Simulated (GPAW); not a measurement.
# Work function of 2H-WSTe monolayer at several levels

How far do functional and basis move the work function of 2H-WSTe monolayer? Where a layer proves gapped, the work function hangs on where the smearing puts the Fermi level, and the band edges take its place.

Calculated with GPAW 26.7.0; GPAW, PAW setups; layer in a repeated cell with vacuum, relaxation of atoms and in-plane cell, in the first sound run; inputs show where later runs differ.

## (1) The structure

The cell holds 3 atoms: 1 Te, 1 W and 1 S. Cell: a = 3.365 Å, b = 3.365 Å, c = 19.714 Å, α = 90.0°, β = 90.0°, γ = 120.0°. Vacuum lies along c.

## (2) Relaxing the atoms

The atoms are relaxed first, since the surface dipole, and with it the work function, follows the positions of the outer layers.

The input, run.py:

```python
import json
import numpy as np
from ase import Atoms
from ase.filters import FrechetCellFilter
from ase.optimize import BFGS
from gpaw import GPAW, PW

slab = Atoms(
    ['Te', 'W', 'S'],
    positions=[
        [-0.00000, 1.94278, 8.00000],
        [0.00000, 0.00000, 10.09613],
        [-0.00000, 1.94278, 11.71365]],
    cell=[[3.365, 0.0, 0.0], [-1.6825, 2.91418, 0.0], [0.0, 0.0, 19.7137]],
    pbc=[True, True, True])

slab.calc = GPAW(mode=PW(600), xc='PBE', kpts={'size': (9, 9, 1), 'gamma': True},
                 occupations={'name': 'fermi-dirac', 'width': 0.05}, nbands='160%',
                 convergence={'density': 1e-05}, maxiter=200,
                 symmetry={'tolerance': 1e-3}, txt='slab.txt')
result = {}
# The in-plane cell is free; stress needs a cell that repeats along all three vectors
path = []
opt = BFGS(FrechetCellFilter(slab, mask=[1, 1, 0, 0, 0, 1]), maxstep=0.2)
opt.attach(lambda: path.append((slab.get_potential_energy(), slab.positions.tolist(), slab.get_forces().tolist())))
result['relaxed'] = bool(opt.run(fmax=0.02, steps=45))
result['path'] = path
result['cell'] = slab.cell.tolist()
print('in-plane lattice', slab.cell.cellpar().round(4)[[0, 1, 5]])
energy = slab.get_potential_energy()
fermi = slab.calc.get_fermi_level()
v = slab.calc.get_electrostatic_potential().mean((0, 1)) - fermi
n = slab.calc.get_pseudo_density().mean((0, 1))
L = slab.cell[2, 2]
z = np.arange(len(v)) * L / len(v)
low, high = slab.positions[:, 2].min(), slab.positions[:, 2].max()
below, above = np.interp([low - 5.8, high + 5.8], z, v)
slopes = [np.interp(x, z, np.gradient(v, z)) for x in (low - 5.8, high + 5.8)]
eps = np.array([[slab.calc.get_eigenvalues(k, s) for k in range(len(slab.calc.get_ibz_k_points()))]
                for s in range(slab.calc.get_number_of_spins())]) - fermi
top, bottom = eps[eps < 0].max(), eps[eps > 0].min()
dipole = slab.get_dipole_moment()[2]
print(f'energy {energy:.4f} eV, Fermi level {fermi:.4f} eV, dipole {dipole:.5f} e A')
print(f'potential 5.8 A off the faces, from the Fermi level: lower {below:.4f} eV, upper {above:.4f} eV')
print(f'slope of the potential there: lower {slopes[0]:.5f}, upper {slopes[1]:.5f} eV/A')
print(f'nearest levels on the mesh: {top:.4f} and {bottom:.4f} eV')
print('magnetic moment', round(slab.get_magnetic_moment(), 3))
result.update(energy=energy, fermi=fermi, dipole=dipole, below=below, above=above, slopes=slopes, edges=[top, bottom],
              z=z.tolist(), v=v.tolist(), n=n.tolist(), positions=slab.positions.tolist(),
              forces=slab.get_forces(apply_constraint=False).tolist(), moments=slab.get_magnetic_moments().tolist())
json.dump(result, open('result.json', 'w'))
```

Run with:

```
$ OMP_NUM_THREADS=1 OPENBLAS_NUM_THREADS=1 python run.py
```

The log of the run:

```text
Step          Energy          fmax
BFGS:    0      -19.674556        2.097606
BFGS:    1      -19.804838        1.769778
BFGS:    2      -19.997771        0.697119
BFGS:    3      -20.016313        0.307733
BFGS:    4      -20.021045        0.274533
BFGS:    5      -20.035456        0.191414
BFGS:    6      -20.036249        0.111036
BFGS:    7      -20.036538        0.006126
in-plane lattice [  3.3621   3.3622 120.    ]
energy -20.0365 eV, Fermi level 0.0781 eV, dipole -0.10691 e A
potential 5.8 A off the faces, from the Fermi level: lower 4.1541 eV, upper 4.6263 eV
slope of the potential there: lower -0.09994, upper -0.10005 eV/A
nearest levels on the mesh: -0.6157 and 0.6419 eV
magnetic moment 0.0
```

The job ended after 3.1 min (1 thread of Arm Neoverse V2, shared host; peak memory 0.36 GiB).

Numbers from this step:

```yaml
dipole_along_the_normal: -0.1069 e·Å
levels_nearest_the_fermi_level_on_the_mesh: -0.6157, 0.6419 eV from the Fermi level
```

The electrostatic potential energy of an electron (without an applied field's), less the Fermi level, planar mean by z:

| z (Å) | electrostatic potential energy of an electron (without an applied field's), less the Fermi level, planar mean (eV) |
| --- | --- |
| 0 | 4.39 |
| 1 | 4.29 |
| 2 | 4.19 |
| 3 | 4.09 |
| 4 | 3.99 |
| 5 | 3.88 |
| 6 | 3.64 |
| 7 | 1.01 |
| 8 | -22.1 |
| 9 | -5.72 |
| 10 | -21.0 |
| 11 | -7.44 |
| 12 | -5.57 |
| 13 | 4.55 |
| 14 | 4.94 |
| 15 | 4.86 |
| 16 | 4.76 |
| 17 | 4.66 |
| 18 | 4.56 |
| 19 | 4.46 |

The pseudo valence density, planar mean by z:

| z (Å) | pseudo valence density, planar mean (e/Å³) |
| --- | --- |
| 0.00 | 0 |
| 0.53 | 0 |
| 1.06 | 0 |
| 1.58 | 0 |
| 2.11 | 0 |
| 2.64 | 0 |
| 3.17 | 1.8e-6 |
| 3.70 | 9.7e-6 |
| 4.22 | 4.2e-5 |
| 4.75 | 1.9e-4 |
| 5.28 | 8.8e-4 |
| 5.81 | 0.00401 |
| 6.34 | 0.0183 |
| 6.86 | 0.0785 |
| 7.39 | 0.259 |
| 7.92 | 0.223 |
| 8.45 | 0.278 |
| 8.98 | 0.386 |
| 9.50 | 0.521 |
| 10.03 | 1.35 |
| 10.56 | 0.675 |
| 11.09 | 0.493 |
| 11.62 | 0.361 |
| 12.14 | 0.288 |
| 12.67 | 0.0767 |
| 13.20 | 0.0146 |
| 13.73 | 0.00277 |
| 14.26 | 5.6e-4 |
| 14.79 | 1.2e-4 |
| 15.31 | 2.6e-5 |
| 15.84 | 6.6e-6 |
| 16.37 | 0 |
| 16.90 | 0 |
| 17.43 | 0 |
| 17.95 | 0 |
| 18.48 | 0 |
| 19.01 | 0 |
| 19.54 | 0 |

The relaxation lowered the energy of the cell by 0.362 eV (energies extrapolated to zero smearing; the optimiser's log prints free energies). The largest force left on a free atom is 0.0061 eV/Å.

## (3) The slab's potential

With the geometry fixed, the planar mean of the potential gives the vacuum level on each side.

This step: GPAW, PAW setups; slab in vacuum (GPAW 26.7.0).

The cell differs from the one that the last finished run ended in (c 19.714 → 19.391 Å).

Changes to run.py since step 2:

```diff
@@ -3,4 +3,2 @@
 from ase import Atoms
-from ase.filters import FrechetCellFilter
-from ase.optimize import BFGS
 from gpaw import GPAW, PW
@@ -10,21 +8,14 @@
     positions=[
-        [-0.00000, 1.94278, 8.00000],
-        [0.00000, 0.00000, 10.09613],
-        [-0.00000, 1.94278, 11.71365]],
-    cell=[[3.365, 0.0, 0.0], [-1.6825, 2.91418, 0.0], [0.0, 0.0, 19.7137]],
-    pbc=[True, True, True])
+        [-0.00000, 1.94113, 8.00000],
+        [-0.00000, 0.00000, 9.90808],
+        [-0.00000, 1.94113, 11.39144]],
+    cell=[[3.36215, -0.0, 0.0], [-1.68107, 2.91171, 0.0], [0.0, 0.0, 19.3914]],
+    pbc=[True, True, False])
 
-slab.calc = GPAW(mode=PW(600), xc='PBE', kpts={'size': (9, 9, 1), 'gamma': True},
+slab.calc = GPAW(mode=PW(400), xc='PBE', kpts={'size': (9, 9, 1), 'gamma': True},
                  occupations={'name': 'fermi-dirac', 'width': 0.05}, nbands='160%',
                  convergence={'density': 1e-05}, maxiter=200,
+                 poissonsolver={'dipolelayer': 'xy'},
                  symmetry={'tolerance': 1e-3}, txt='slab.txt')
 result = {}
-# The in-plane cell is free; stress needs a cell that repeats along all three vectors
-path = []
-opt = BFGS(FrechetCellFilter(slab, mask=[1, 1, 0, 0, 0, 1]), maxstep=0.2)
-opt.attach(lambda: path.append((slab.get_potential_energy(), slab.positions.tolist(), slab.get_forces().tolist())))
-result['relaxed'] = bool(opt.run(fmax=0.02, steps=45))
-result['path'] = path
-result['cell'] = slab.cell.tolist()
-print('in-plane lattice', slab.cell.cellpar().round(4)[[0, 1, 5]])
 energy = slab.get_potential_energy()
```

The log of the run:

```text
energy -19.9978 eV, Fermi level 0.1436 eV, dipole -0.07619 e A
potential 5.8 A off the faces, from the Fermi level: lower 3.7035 eV, upper 5.1071 eV
slope of the potential there: lower 0.00002, upper -0.00004 eV/A
nearest levels on the mesh: -0.6081 and 0.6374 eV
magnetic moment 0.0
```

The job ended after 15 s (1 thread; peak memory 0.18 GiB).

Numbers from this step:

| Quantity | Value |
| --- | --- |
| dipole along the normal | -0.07619 e·Å |
| levels nearest the Fermi level on the mesh | -0.6081, 0.6374 eV from the Fermi level |
| upper work function | 5.107 eV |
| lower work function | 3.704 eV |
| upper ionisation energy | 5.715 eV |

Table of electrostatic potential energy of an electron (without an applied field's), less the Fermi level, planar mean by z:

| z (Å) | electrostatic potential energy of an electron (without an applied field's), less the Fermi level, planar mean (eV) |
| --- | --- |
| 0.0 | 4.41 |
| 0.5 | 3.70 |
| 1.0 | 3.70 |
| 1.5 | 3.70 |
| 2.0 | 3.70 |
| 2.5 | 3.70 |
| 3.0 | 3.70 |
| 3.5 | 3.70 |
| 4.0 | 3.70 |
| 4.5 | 3.70 |
| 5.0 | 3.69 |
| 5.5 | 3.64 |
| 6.0 | 3.44 |
| 6.5 | 2.62 |
| 7.0 | -0.614 |
| 7.5 | -11.5 |
| 8.0 | -24.1 |
| 8.5 | -12.2 |
| 9.0 | -5.29 |
| 9.5 | -14.0 |
| 10.0 | -20.9 |
| 10.5 | -9.84 |
| 11.0 | -9.80 |
| 11.5 | -15.6 |
| 12.0 | -1.54 |
| 12.5 | 3.70 |
| 13.0 | 4.81 |
| 13.5 | 5.04 |
| 14.0 | 5.09 |
| 14.5 | 5.10 |
| 15.0 | 5.11 |
| 15.5 | 5.11 |
| 16.0 | 5.11 |
| 16.5 | 5.11 |
| 17.0 | 5.11 |
| 17.5 | 5.11 |
| 18.0 | 5.11 |
| 18.5 | 5.11 |
| 19.0 | 5.06 |

The pseudo valence density, planar mean by z:

| z (Å) | pseudo valence density, planar mean (e/Å³) |
| --- | --- |
| 4 | 4.2e-5 |
| 5 | 6.9e-4 |
| 6 | 0.0118 |
| 7 | 0.170 |
| 8 | 0.124 |
| 9 | 0.383 |
| 10 | 1.26 |
| 11 | 0.489 |
| 12 | 0.273 |
| 13 | 0.0167 |
| 14 | 7.0e-4 |
| 15 | 3.8e-5 |

The layer is gapped, so the Fermi level lies somewhere inside the gap, set by smearing and numerics, and these work functions are no property of the material; the band edges below the vacuum level are. The potential is flat to 3.6e-5 eV/Å where it is read, so the vacuum is wide enough.

## (4) Self-consistent run: xc = "LDA"

The same geometry under LDA, to see how far the functional moves the levels against the vacuum.

Changes to run.py since step 3:

```diff
@@ -14,3 +14,3 @@
 
-slab.calc = GPAW(mode=PW(400), xc='PBE', kpts={'size': (9, 9, 1), 'gamma': True},
+slab.calc = GPAW(mode=PW(400), xc='LDA', kpts={'size': (9, 9, 1), 'gamma': True},
                  occupations={'name': 'fermi-dirac', 'width': 0.05}, nbands='160%',
```

The log of the run:

```text
energy -22.4915 eV, Fermi level -0.1354 eV, dipole -0.07380 e A
potential 5.8 A off the faces, from the Fermi level: lower 3.9906 eV, upper 5.3501 eV
slope of the potential there: lower 0.00003, upper -0.00004 eV/A
nearest levels on the mesh: -0.5936 and 0.6189 eV
magnetic moment 0.0
```

Run time: 14 s. Hardware: 1 thread; peak memory 0.18 GiB.

This step gave:

```yaml
dipole_along_the_normal: -0.07380 e·Å
levels_nearest_the_fermi_level_on_the_mesh: -0.5936, 0.6189 eV from the Fermi level
upper_work_function: 5.350 eV
lower_work_function: 3.991 eV
upper_ionisation_energy: 5.944 eV
```

The electrostatic potential energy of an electron (without an applied field's), less the Fermi level, planar mean by z:

| z (Å) | electrostatic potential energy of an electron (without an applied field's), less the Fermi level, planar mean (eV) |
| --- | --- |
| 0 | 4.67 |
| 1 | 3.99 |
| 2 | 3.99 |
| 3 | 3.99 |
| 4 | 3.99 |
| 5 | 3.98 |
| 6 | 3.73 |
| 7 | -0.307 |
| 8 | -23.8 |
| 9 | -4.93 |
| 10 | -20.5 |
| 11 | -9.52 |
| 12 | -1.33 |
| 13 | 5.05 |
| 14 | 5.34 |
| 15 | 5.35 |
| 16 | 5.35 |
| 17 | 5.35 |
| 18 | 5.35 |
| 19 | 5.31 |

The pseudo valence density, planar mean by z:

z (Å), pseudo valence density, planar mean (e/Å³) and a bar from the least value:
```
     0.00       0.00 
     0.43       0.00 
     1.08       0.00 
     1.51       0.00 
     2.15       0.00 
     2.59       0.00 
     3.02       0.00 
     3.66       0.00 
     4.09       0.00 
     4.74       0.00 
     5.17       0.00 
     5.60       0.00 
     6.25       0.02 #
     6.68       0.08 ##
     7.33       0.30 #######
     7.76       0.22 #####
     8.19       0.20 ####
     8.83       0.38 ########
     9.26       0.46 ##########
     9.91       1.36 ##############################
    10.34       0.74 ################
    10.99       0.49 ###########
    11.42       0.36 ########
    11.85       0.34 ########
    12.50       0.08 ##
    12.93       0.02 
    13.57       0.00 
    14.00       0.00 
    14.44       0.00 
    15.08       0.00 
    15.51       0.00 
    16.16       0.00 
    16.59       0.00 
    17.02       0.00 
    17.67       0.00 
    18.10       0.00 
    18.75       0.00 
    19.18       0.00
```

Force by atom:

| atom | x (eV/Å) | y (eV/Å) | z (eV/Å) | size |
| --- | --- | --- | --- | --- |
| Te1 | 0.000 | 0.000 | 0.720 | 0.720 |
| W2 | 0.000 | 0.000 | -0.018 | 0.018 |
| S3 | 0.000 | 0.000 | -0.702 | 0.702 |

The highest filled level lies 0.594 eV under the Fermi level, so the ionisation energy from the upper face is 5.350 + 0.594 = 5.944 eV, against 5.715 eV in the base run.

## (5) Self-consistent run: xc = "RPBE"

The same geometry under RPBE, to see how far the functional moves the levels against the vacuum.

Changes to run.py since step 4:

```diff
@@ -14,3 +14,3 @@
 
-slab.calc = GPAW(mode=PW(400), xc='LDA', kpts={'size': (9, 9, 1), 'gamma': True},
+slab.calc = GPAW(mode=PW(400), xc='RPBE', kpts={'size': (9, 9, 1), 'gamma': True},
                  occupations={'name': 'fermi-dirac', 'width': 0.05}, nbands='160%',
```

The log of the run:

```text
energy -18.8015 eV, Fermi level 0.2418 eV, dipole -0.07743 e A
potential 5.8 A off the faces, from the Fermi level: lower 3.5921 eV, upper 5.0186 eV
slope of the potential there: lower 0.00002, upper -0.00003 eV/A
nearest levels on the mesh: -0.6140 and 0.6436 eV
magnetic moment 0.0
```

The job ended after 15 s (1 thread; peak memory 0.18 GiB).

This step gave:

```yaml
dipole_along_the_normal: -0.07743 e·Å
levels_nearest_the_fermi_level_on_the_mesh: -0.6140, 0.6436 eV from the Fermi level
upper_work_function: 5.019 eV
lower_work_function: 3.592 eV
upper_ionisation_energy: 5.633 eV
```

Table of electrostatic potential energy of an electron (without an applied field's), less the Fermi level, planar mean by z:

| z (Å) | electrostatic potential energy of an electron (without an applied field's), less the Fermi level, planar mean (eV) |
| --- | --- |
| 0.0 | 4.31 |
| 0.5 | 3.59 |
| 1.0 | 3.59 |
| 1.5 | 3.59 |
| 2.0 | 3.59 |
| 2.5 | 3.59 |
| 3.0 | 3.59 |
| 3.5 | 3.59 |
| 4.0 | 3.59 |
| 4.5 | 3.59 |
| 5.0 | 3.58 |
| 5.5 | 3.53 |
| 6.0 | 3.33 |
| 6.5 | 2.51 |
| 7.0 | -0.717 |
| 7.5 | -11.6 |
| 8.0 | -24.2 |
| 8.5 | -12.3 |
| 9.0 | -5.39 |
| 9.5 | -14.1 |
| 10.0 | -20.9 |
| 10.5 | -9.93 |
| 11.0 | -9.89 |
| 11.5 | -15.7 |
| 12.0 | -1.62 |
| 12.5 | 3.61 |
| 13.0 | 4.72 |
| 13.5 | 4.95 |
| 14.0 | 5.00 |
| 14.5 | 5.02 |
| 15.0 | 5.02 |
| 15.5 | 5.02 |
| 16.0 | 5.02 |
| 16.5 | 5.02 |
| 17.0 | 5.02 |
| 17.5 | 5.02 |
| 18.0 | 5.02 |
| 18.5 | 5.02 |
| 19.0 | 4.98 |

The highest filled level lies 0.614 eV under the Fermi level, so the ionisation energy from the upper face is 5.019 + 0.614 = 5.633 eV, against 5.715 eV in the base run.

## (6) Self-consistent run: xc = "revPBE"

The same geometry under revPBE, to see how far the functional moves the levels against the vacuum.

Changes to run.py since step 5:

```diff
@@ -14,3 +14,3 @@
 
-slab.calc = GPAW(mode=PW(400), xc='RPBE', kpts={'size': (9, 9, 1), 'gamma': True},
+slab.calc = GPAW(mode=PW(400), xc='revPBE', kpts={'size': (9, 9, 1), 'gamma': True},
                  occupations={'name': 'fermi-dirac', 'width': 0.05}, nbands='160%',
```

The log of the run:

```text
energy -18.9830 eV, Fermi level 0.2353 eV, dipole -0.07679 e A
potential 5.8 A off the faces, from the Fermi level: lower 3.5961 eV, upper 5.0108 eV
slope of the potential there: lower 0.00002, upper -0.00003 eV/A
nearest levels on the mesh: -0.6100 and 0.6397 eV
magnetic moment 0.0
```

Wall time 15 s (1 thread); peak memory 0.18 GiB.

Numbers from this step:

```yaml
dipole_along_the_normal: -0.07679 e·Å
levels_nearest_the_fermi_level_on_the_mesh: -0.6100, 0.6397 eV from the Fermi level
upper_work_function: 5.011 eV
lower_work_function: 3.596 eV
upper_ionisation_energy: 5.621 eV
```

The electrostatic potential energy of an electron (without an applied field's), less the Fermi level, planar mean by z:

| z (Å) | electrostatic potential energy of an electron (without an applied field's), less the Fermi level, planar mean (eV) |
| --- | --- |
| 0 | 4.30 |
| 1 | 3.60 |
| 2 | 3.60 |
| 3 | 3.60 |
| 4 | 3.60 |
| 5 | 3.58 |
| 6 | 3.34 |
| 7 | -0.693 |
| 8 | -24.2 |
| 9 | -5.36 |
| 10 | -20.9 |
| 11 | -9.87 |
| 12 | -1.60 |
| 13 | 4.72 |
| 14 | 5.00 |
| 15 | 5.01 |
| 16 | 5.01 |
| 17 | 5.01 |
| 18 | 5.01 |
| 19 | 4.97 |

The highest filled level lies 0.610 eV under the Fermi level, so the ionisation energy from the upper face is 5.011 + 0.610 = 5.621 eV, against 5.715 eV in the base run.

## (7) OptPBE vdW: xc = "optPBE-vdW"

The same geometry under optPBE-vdW, to see how far the functional moves the levels against the vacuum (the van der Waals functionals take revPBE setups).

Changes to run.py since step 6:

```diff
@@ -14,3 +14,3 @@
 
-slab.calc = GPAW(mode=PW(400), xc='revPBE', kpts={'size': (9, 9, 1), 'gamma': True},
+slab.calc = GPAW(mode=PW(400), xc='optPBE-vdW', kpts={'size': (9, 9, 1), 'gamma': True},
                  occupations={'name': 'fermi-dirac', 'width': 0.05}, nbands='160%',
```

The log of the run:

```text
energy -57.1790 eV, Fermi level -0.0230 eV, dipole -0.07820 e A
potential 5.8 A off the faces, from the Fermi level: lower 3.9167 eV, upper 5.3575 eV
slope of the potential there: lower 0.00001, upper -0.00003 eV/A
nearest levels on the mesh: -0.6149 and 0.6382 eV
magnetic moment 0.0
```

It took 22 s on 1 thread; peak memory 0.31 GiB.

This step gave:

* dipole along the normal: -0.07820 e·Å
* levels nearest the Fermi level on the mesh: -0.6149, 0.6382 eV from the Fermi level
* upper work function: 5.358 eV
* lower work function: 3.917 eV
* upper ionisation energy: 5.972 eV

The highest filled level lies 0.615 eV under the Fermi level, so the ionisation energy from the upper face is 5.358 + 0.615 = 5.972 eV, against 5.715 eV in the base run.

## (8) Self-consistent run: xc = "vdW-DF2"

The same geometry under vdW-DF2, to see how far the functional moves the levels against the vacuum (the van der Waals functionals take revPBE setups).

Changes to run.py since step 7:

```diff
@@ -14,3 +14,3 @@
 
-slab.calc = GPAW(mode=PW(400), xc='optPBE-vdW', kpts={'size': (9, 9, 1), 'gamma': True},
+slab.calc = GPAW(mode=PW(400), xc='vdW-DF2', kpts={'size': (9, 9, 1), 'gamma': True},
                  occupations={'name': 'fermi-dirac', 'width': 0.05}, nbands='160%',
```

The log of the run:

```text
energy -298.5891 eV, Fermi level -0.0627 eV, dipole -0.08058 e A
potential 5.8 A off the faces, from the Fermi level: lower 4.0115 eV, upper 5.4963 eV
slope of the potential there: lower -0.00010, upper 0.00002 eV/A
nearest levels on the mesh: -0.6276 and 0.6483 eV
magnetic moment 0.0
```

The job ended after 22 s (1 thread; peak memory 0.31 GiB).

Numbers from this step:

| Item | Value |
| --- | --- |
| dipole along the normal | -0.08058 e·Å |
| levels nearest the Fermi level on the mesh | -0.6276, 0.6483 eV from the Fermi level |
| upper work function | 5.496 eV |
| lower work function | 4.011 eV |
| upper ionisation energy | 6.124 eV |

The electrostatic potential energy of an electron (without an applied field's), less the Fermi level, planar mean by z:

| z (Å) | electrostatic potential energy of an electron (without an applied field's), less the Fermi level, planar mean (eV) |
| --- | --- |
| 0 | 4.75 |
| 1 | 4.01 |
| 2 | 4.01 |
| 3 | 4.01 |
| 4 | 4.01 |
| 5 | 3.99 |
| 6 | 3.68 |
| 7 | -0.595 |
| 8 | -24.2 |
| 9 | -5.56 |
| 10 | -21.1 |
| 11 | -9.84 |
| 12 | -1.39 |
| 13 | 5.14 |
| 14 | 5.48 |
| 15 | 5.49 |
| 16 | 5.50 |
| 17 | 5.50 |
| 18 | 5.50 |
| 19 | 5.45 |

The highest filled level lies 0.628 eV under the Fermi level, so the ionisation energy from the upper face is 5.496 + 0.628 = 6.124 eV, against 5.715 eV in the base run.

[end of part 1 of 2]

[Logs are printed without paths, hosts, clocks, repeated set-up lines and the standing remarks that a program may print on its own settings, such as how far it seeks lower states.]

[Hosts, paths, dates, database ids (printed as entryN), source tags and the programs' standing remarks are cut or masked in the printed files.]
